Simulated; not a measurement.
Computed results, one entry a study.

## Te2Mo monolayer (2H): the cell at rest

The cell holds 3 atoms: 1 Mo and 2 Te. Cell: a = 3.491 Å, b = 3.491 Å, c = 31.000 Å, α = 90.0°, β = 90.0°, γ = 120.0°. Vacuum lies along c.

```
method                                       : DFT PBEsol, scalar-relativistic, plane waves, PAW
program                                      : unnamed code
settings of one run                          : cutoff 420 eV, 12×12×1 k-mesh, fixed occupations
cost                                         : 3 runs, 20 s in all on 8 threads of Arm Neoverse V2, shared host (the runs of this entry)
notes                                        : Values taken over the cell’s volume include its vacuum. Spin-orbit coupling is left out, which can matter for the heavy elements here. The starting cell was built on a prototype and not taken from a measurement.
space group after relaxation (within 0.01 Å) : P-6m2
lattice constant a                           : 3.491 Å
lattice constant b                           : 3.491 Å
area per atom                                : 3.52 Å²
gap on the k-mesh                            : 1.20 eV
```

The largest force component left is 0.30 meV/Å, within the tolerances set. The relaxation keeps the symmetry of its start, so it says nothing on stability against lower symmetry.

[Logs are printed without paths, hosts, clocks, repeated set-up lines and the standing remarks that a program may print on its own settings, such as how far it seeks lower states.]

[Hosts, paths, dates, database ids (printed as entryN), source tags and the programs' standing remarks are cut or masked in the printed files.]
